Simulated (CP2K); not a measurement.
# Near-edge X-ray absorption of thieno[3,2-b]thiophene by TDDFT

Where do the core excitations of thieno[3,2-b]thiophene lie (S L₂,₃ edge), and which settings decide that?

Program: CP2K 2026.2. Level of theory: linear-response TDDFT with core-valence separation, all-electron GAPW. Results are calculated unless marked as measured.

### Step 1. Set-up

Bond lengths: C1–C2 1.376 Å, C2–S3 1.714 Å, S3–C4 1.745 Å, C4–C5 1.428 Å, C5–C6 1.376 Å, C6–S7 1.714 Å, C1–C8 1.428 Å, C4–C8 1.369 Å, S7–C8 1.745 Å, C1–H9 1.082 Å, C2–H10 1.082 Å, C5–H11 1.082 Å, C6–H12 1.082 Å. Angles: C1–C2–S3 114.0°, C1–C2–H10 127.1°, S3–C2–H10 118.9°, C2–C1–C8 110.7°, C2–C1–H9 124.4°, C8–C1–H9 124.9°, C2–S3–C4 90.2°, S3–C4–C5 135.0°, S3–C4–C8 112.0°, C5–C4–C8 113.0°, C4–C5–C6 110.7°, C4–C5–H11 124.9°, C6–C5–H11 124.4°, C5–C6–S7 114.0°.

### Step 2. Geometry

The start structure is a rough guess, built from the bonding pattern.

Input file run.inp:

```
&GLOBAL
  PROJECT mol
  RUN_TYPE GEO_OPT
  PRINT_LEVEL LOW
  PREFERRED_DIAG_LIBRARY SCALAPACK
&END GLOBAL
&MOTION
  &GEO_OPT
    OPTIMIZER BFGS
    MAX_ITER 60
    MAX_FORCE 6.0E-4
    MAX_DR 6.0E-3
    RMS_DR 3.0E-3
  &END GEO_OPT
&END MOTION
&FORCE_EVAL
  &DFT
    BASIS_SET_FILE_NAME BASIS_MOLOPT_UZH
    POTENTIAL_FILE_NAME POTENTIAL_UZH
    CHARGE 0
    &MGRID
      CUTOFF 320
      REL_CUTOFF 40
    &END MGRID
    &SCF
      EPS_SCF 1.0E-6
      MAX_SCF 60
    &END SCF
    &XC
      &XC_FUNCTIONAL PBE
      &END XC_FUNCTIONAL
    &END XC
  &END DFT
  &SUBSYS
    &CELL
      ABC 14 14 14
      PERIODIC XYZ
    &END CELL
    &TOPOLOGY
      &CENTER_COORDINATES
      &END CENTER_COORDINATES
    &END TOPOLOGY
    &COORD
      C     1.584000   -0.138600    0.862400
      C     2.255900    0.025000   -0.327200
      S     1.231000    0.229100   -1.685700
      C    -0.171700    0.095400   -0.655600
      C    -1.584000    0.138600   -0.862400
      C    -2.255900   -0.025000    0.327200
      S    -1.231000   -0.229100    1.685700
      C     0.171700   -0.095400    0.655600
      H     2.065100   -0.280400    1.821500
      H     3.327500    0.035800   -0.474700
      H    -2.065100    0.280400   -1.821500
      H    -3.327500   -0.035800    0.474700
    &END COORD
    &KIND C
      BASIS_SET TZV2P-MOLOPT-PBE-GTH-q4
      POTENTIAL GTH-PBE-q4
    &END KIND
    &KIND S
      BASIS_SET TZV2P-MOLOPT-PBE-GTH-q6
      POTENTIAL GTH-PBE-q6
    &END KIND
    &KIND H
      BASIS_SET TZV2P-MOLOPT-PBE-GTH-q1
      POTENTIAL GTH-PBE-q1
    &END KIND
  &END SUBSYS
&END FORCE_EVAL
```

Launch:

```console
$ OMP_NUM_THREADS=2 cp2k.psmp -i run.inp -o run.out
```

Numbers of over 12 decimals in the logs are rounded to 6 here.

The log of the run:

```text
 [... set-up and first SCF ...]
    15 DIIS/Diag.  0.83E-06    1.4     0.00000086       -56.8904419587 -6.69E-12
  *** SCF run converged in    15 steps ***
  Electronic density on regular grids:        -40.0000000000        0.0000000000
  Core density on regular grids:               39.9999999965       -0.0000000035
  Total charge density on r-space grids:       -0.0000000035
  Total charge density g-space grids:          -0.0000000035
  Overlap energy of the core charge distribution:               2.93816e-06
[...]
Total charge density on r-space grids:       -0.0000000035
  Total charge density g-space grids:          -0.0000000035
  Overlap energy of the core charge distribution:               2.54952e-06
  Self energy of the core charge distribution:               -133.961383
  Core Hamiltonian energy:                                     37.666397
  Hartree energy:                                              55.738421
  Exchange-correlation energy:                                -16.335915
  Total energy:                                               -56.892478
 ENERGY| Total FORCE_EVAL ( QS ) energy [hartree]            -56.892478
```

Wall time 1.8 min (2 threads of Arm Neoverse V2, shared host); peak memory 1.5 GiB.

The optimisation converged. Bond lengths (Å): C1–C2 1.376, C1–C8 1.423, C2–S3 1.734, S3–C4 1.731, C4–C5 1.423, C4–C8 1.405, C5–C6 1.376, C6–S7 1.734, S7–C8 1.731, C–H 1.086.

### Step 3. S L₂,₃ edge, PBEh(45%), aug-cc-pVDZ

One atom of each bonding pattern is excited: S3 (bonded to 2 C), counted 2 times.

Input file run.inp:

```
&GLOBAL
  PROJECT mol
  RUN_TYPE ENERGY
  PRINT_LEVEL LOW
  PREFERRED_DIAG_LIBRARY SCALAPACK
&END GLOBAL
&FORCE_EVAL
  &DFT
    BASIS_SET_FILE_NAME EMSL_BASIS_SETS
    POTENTIAL_FILE_NAME POTENTIAL
    AUTO_BASIS RI_XAS MEDIUM
    CHARGE 0
    &MGRID
      CUTOFF 300
      REL_CUTOFF 50
      NGRIDS 5
    &END MGRID
    &QS
      METHOD GAPW
    &END QS
    &POISSON
      PERIODIC NONE
      PSOLVER WAVELET
    &END POISSON
    &SCF
      SCF_GUESS ATOMIC
      EPS_SCF 1.0E-07
      MAX_SCF 60
    &END SCF
    &RELATIVISTIC
      METHOD ZORA
      ZORA_TYPE MP
      TRANSFORMATION ATOM
    &END RELATIVISTIC
    &XC
      &XC_FUNCTIONAL
        &HYB_GGA_XC_PBEH
          _BETA 0.45
        &END HYB_GGA_XC_PBEH
      &END XC_FUNCTIONAL
      &HF
        FRACTION 0.45
        &MEMORY
          MAX_MEMORY 3600
        &END MEMORY
      &END HF
    &END XC
    &XAS_TDP
      &DONOR_STATES
        DEFINE_EXCITED BY_INDEX
        ATOM_LIST 3
        STATE_TYPES 2p
        N_SEARCH 16
        LOCALIZE
      &END DONOR_STATES
      TAMM_DANCOFF T
      N_EXCITED 16
      EXCITATIONS RCS_SINGLET
      EXCITATIONS RCS_TRIPLET
      SOC
      GRID S 150 200
      &KERNEL
        RI_REGION 3
        &XC_FUNCTIONAL
          &HYB_GGA_XC_PBEH
            _BETA 0.45
          &END HYB_GGA_XC_PBEH
        &END XC_FUNCTIONAL
        &EXACT_EXCHANGE
          FRACTION 0.45
        &END EXACT_EXCHANGE
      &END KERNEL
    &END XAS_TDP
    &LOCALIZE
    &END LOCALIZE
  &END DFT
  &SUBSYS
    &CELL
      ABC 15 15 15
      PERIODIC NONE
    &END CELL
    &TOPOLOGY
      &CENTER_COORDINATES
      &END CENTER_COORDINATES
    &END TOPOLOGY
    &COORD
      C     1.594872   -0.140956    0.872635
      C     2.267949    0.021757   -0.316043
      S     1.214134    0.227397   -1.677156
      C    -0.187056    0.097511   -0.669914
      C    -1.594872    0.140956   -0.872635
      C    -2.267949   -0.021757    0.316043
      S    -1.214134   -0.227397    1.677156
      C     0.187056   -0.097511    0.669914
      H     2.090591   -0.282143    1.829935
      H     3.342763    0.034562   -0.472049
      H    -2.090591    0.282143   -1.829935
      H    -3.342763   -0.034562    0.472049
    &END COORD
    &KIND C
      BASIS_SET aug-cc-pVDZ
      POTENTIAL ALL
    &END KIND
    &KIND S
      BASIS_SET aug-cc-pVDZ
      POTENTIAL ALL
    &END KIND
    &KIND H
      BASIS_SET aug-cc-pVDZ
      POTENTIAL ALL
    &END KIND
  &END SUBSYS
&END FORCE_EVAL
```

The log of the run:

```text
[banner, memory and clock lines left out]
 [... set-up lines ...]
 [... banner ...]
 TOTAL NUMBERS AND MAXIMUM NUMBERS
  Total number of            - Atomic kinds:                                   3
                             - Atoms:                                         12
                             - Shell sets:                                    84
                             - Shells:                                        96
                             - Primitive Cartesian functions:                178
                             - Cartesian basis functions:                    244
                             - Spherical basis functions:                    228
  Maximum angular momentum of the orbital basis functions:                     2
 SCF PARAMETERS         Density guess:                                    ATOMIC
                        max_scf:                                              60
                        max_scf_history:                                       0
                        max_diis:                                              4
                        eps_scf:                                        1.00E-07
                        eps_scf_history:                                0.00E+00
                        eps_diis:                                       1.00E-01
                        eps_eigval:                                     1.00E-05
                        level_shift [a.u.]:                             0.000000
                        Mixing method:                           DIRECT_P_MIXING
                        No outer SCF
 Extrapolation method: initial_guess
 Number of electrons:                                                         72
 Number of occupied orbitals:                                                 36
 Number of molecular orbitals:                                                36
 Number of orbital functions:                                                228
 Number of independent orbital functions:                                    228
 SCF WAVEFUNCTION OPTIMIZATION
  Step     Update method      Time    Convergence         Total energy    Change
     1 P_Mix/Diag. 0.40E+00   26.1     1.70234714     -1032.8854157550 -1.03E+03
     2 P_Mix/Diag. 0.40E+00    4.2     1.09776845     -1031.5209895329  1.36E+00
     3 P_Mix/Diag. 0.40E+00    4.2     0.68590217     -1030.8763530619  6.45E-01
     4 P_Mix/Diag. 0.40E+00    4.2     0.42371490     -1030.5540579428  3.22E-01
     5 P_Mix/Diag. 0.40E+00    4.1     0.25773178     -1030.3845397444  1.70E-01
     6 P_Mix/Diag. 0.40E+00    4.2     0.15483391     -1030.2916808750  9.29E-02
     7 P_Mix/Diag. 0.40E+00    4.2     0.09185156     -1030.2392644976  5.24E-02
     8 DIIS/Diag.  0.18E-02    4.2     0.05774970     -1030.2090514380  3.02E-02
     9 DIIS/Diag.  0.19E-03    4.2     0.00183004     -1030.1656271911  4.34E-02
    10 DIIS/Diag.  0.42E-03    4.2     0.00266289     -1030.1656258387  1.35E-06
    11 DIIS/Diag.  0.54E-04    4.2     0.00030697     -1030.1656275178 -1.68E-06
    12 DIIS/Diag.  0.90E-05    4.1     0.00003844     -1030.1656275383 -2.06E-08
    13 DIIS/Diag.  0.26E-05    4.2     0.00000359     -1030.1656275389 -5.71E-10
    14 DIIS/Diag.  0.12E-05    4.2     0.00000163     -1030.1656275389 -2.11E-11
    15 DIIS/Diag.  0.65E-06    4.2     0.00000147     -1030.1656275389 -5.23E-12
    16 DIIS/Diag.  0.24E-06    4.2     0.00000026     -1030.1656275389 -9.09E-13
    17 DIIS/Diag.  0.11E-06    4.2     0.00000031     -1030.1656275389 -9.09E-13
    18 DIIS/Diag.  0.47E-07    4.2     0.00000006     -1030.1656275389 -4.55E-13
  *** SCF run converged in    18 steps ***
  Electronic density on regular grids:        -46.9781578004       25.0218421996
  Core density on regular grids:               72.0000000000       -0.0000000000
  Hard and soft densities (Lebedev):         -319.1726150719     -294.1507745514
  Total Rho_soft + Rho1_hard - Rho1_soft      -71.9999983209
  Total charge density (r-space):               0.0000016791
  Total Rho_soft + Rho0_soft (g-space):         0.0000019584
  Overlap energy of the core charge distribution:               1.01942e-05
  Self energy of the core charge distribution:               -524.205360
  Core Hamiltonian energy:                                   -502.119882
  Hartree energy:                                             165.027304
  Exchange-correlation energy:                                -13.292134
  Hartree-Fock Exchange energy:                               -37.157562
  GAPW| Exc from hard and soft atomic rho1:                   -34.519902
  GAPW| local Eh = 1 center integrals:                        -83.898101
  Total energy:                                             -1030.165628
  !===========================================================================!
  !                              XAS TDP                                      !
  !    Starting TDDFPT driven X-rays absorption spectroscopy calculations     !
  !===========================================================================!
  # Create and initialize the XAS_TDP environment
 LOCALIZE| The spread relative to a set of orbitals is computed
 LOCALIZE| Orbitals to be localized: Those with index between          1 and       16
 LOCALIZE| Spread defined by the Berry phase operator
 LOCALIZE| Optimal unitary transformation generated by Jacobi algorithm
  XAS_TDP| Reference calculation: Restricted Closed-Shell Kohn-Sham
  XAS_TDP| Tamm-Dancoff Approximation (TDA): On
  XAS_TDP| Transition Dipole Representation: VELOCITY
  XAS_TDP| EPS_PGF_XAS: 1.0E-05 (= EPS_PGF_ORB)
  XAS_TDP| EPS_FILTER: 1.0E-10
  XAS_TDP| Radial Grid(s) Info: Kind,  na,  nr
                                   S, 150, 200
  XAS_TDP| RI Region's Radius:  3.00 Ang
  XAS_TDP| XC Kernel Functional(s) used for the kernel:
 [... set-up lines ...]
  XAS_TDP| Exact Exchange Kernel: Yes
  EXACT_EXCHANGE| Scale: 0.450
  EXACT_EXCHANGE| Potential : Coulomb
  EXACT_EXCHANGE| EPS_SCREENING: 1.0E-08
  XAS_TDP| Overlap matrix occupation:  1.00
  # Localizing core orbitals for better identification
    Spread Functional     sum_in -w_i ln(|z_in|^2)    sum_in w_i(1-|z_in|^2)
                          sum_in w_i(1-|z_in|^2)/n
    Initial Spread (Berry) :               243.1658915879      189.2376126905
                                            11.8273507932
    Localization by iterative Jacobi rotation
    Localization  for spin   1 converged in   4030 iterations
    Spread Functional     sum_in -w_i ln(|z_in|^2)    sum_in w_i(1-|z_in|^2)
                          sum_in w_i(1-|z_in|^2)/n
    Total Spread (Berry) :                   2.2069226924        2.2038411244
                                             0.1377400703
  # Diagonalize localized MOs wrt the KS matrix in the subspace of each excited
    atom for better donor state identification.
  # Assign the relevant subset of the   16  lowest energy MOs to excited atoms
                    Associated    Associated        Distance to   MO spread (Ang^2)
  Spin  MO index    atom index     atom kind    MO center (Ang)   -w_i ln(|z_ij|^2)
     1         1             3             S          5.063E-06           3.568E-03
     1         9             3             S          2.107E-03           7.646E-02
     1        11             3             S          1.900E-04           6.828E-02
     1        13             3             S          1.994E-03           6.821E-02
     1        15             3             S          4.230E-05           6.807E-02
  # Integrating the xc kernel on the atomic grids ...
      Excited atom, natoms in RI_REGION:
                 3                    7
  # Computing the RI 3-center Coulomb integrals ...
  # Computing the RI 3-center Exchange integrals for batch    1(/   1) of 1 atoms of kind: S
  # Start of calculations for donor state of type 2p for atom   3 of kind S
    The following localized MO(s) have been associated with the donor state(s)
    based on the overlap with the components of a minimal STO basis:
                                             Spin   MO index     overlap(sum)
                                                1         11          1.22492
                                                1         13          1.13900
                                                1         15          1.11629
    The next best overlap for spin 1 is 0.01592 for MO with index    9
    Mulliken population analysis retricted to the associated MO(s) yields:
                                                  Spin  MO index     charge
                                                     1        11      1.006
                                                     1        13      1.003
                                                     1        15      1.000
    Calculations done:
    First singlet XAS excitation energy (eV):                164.798625
    First triplet XAS excitation energy (eV):                164.464441
    First SOC XAS excitation energy (eV):                    164.148659
  !===========================================================================!
  !     End of TDDFPT driven X-rays absorption spectroscopy calculations      !
  !===========================================================================!
 ENERGY| Total FORCE_EVAL ( QS ) energy [hartree]          -1030.165628
```

It took 1.8 min on 2 threads; peak memory 3.1 GiB.

228 basis functions. The leading line of an atom is its first one with 35 % of the strongest within 2.5 eV of its lowest line over the strength cut. The first lines with a strength over 0.0003, states within 0.01 eV together:

```
                       atom  energy (eV)  states  strength, one atom
S3 (bonded to 2 C), 2 alike       164.35       2              0.0018
                                  164.48       1              0.0005
                                  164.61       2              0.0003
                                  164.82       1              0.0015
                                  165.45       1              0.0016
                                  165.62       1              0.0010
                                  165.90       1              0.0035
```

Broadened with Gaussians of full width 0.5 eV, alike atoms added (oscillator strength per eV; rows of zeros left out):

```
E (eV)    sum
164.00  0.002
164.25  0.009
164.50  0.012
164.75  0.009
165.00  0.005
165.25  0.006
165.50  0.012
165.75  0.020
166.00  0.035
166.25  0.044
166.50  0.022
166.75  0.009
167.00  0.016
167.25  0.035
167.50  0.034
167.75  0.020
168.00  0.016
168.25  0.009
168.50  0.007
168.75  0.009
169.00  0.009
169.25  0.006
169.50  0.003
169.75  0.002
170.00  0.002
170.25  0.002
```

(Part 1 of 2 ends here.)

[Banner, clock and machine lines of the logs are left out without a mark of their own.]

[Logs are printed without paths, hosts, clocks, repeated set-up lines and the standing remarks that a program may print on its own settings, such as how far it seeks lower states.]

[Hosts, paths, dates, database ids (printed as entryN), source tags and the programs' standing remarks are cut or masked in the printed files.]
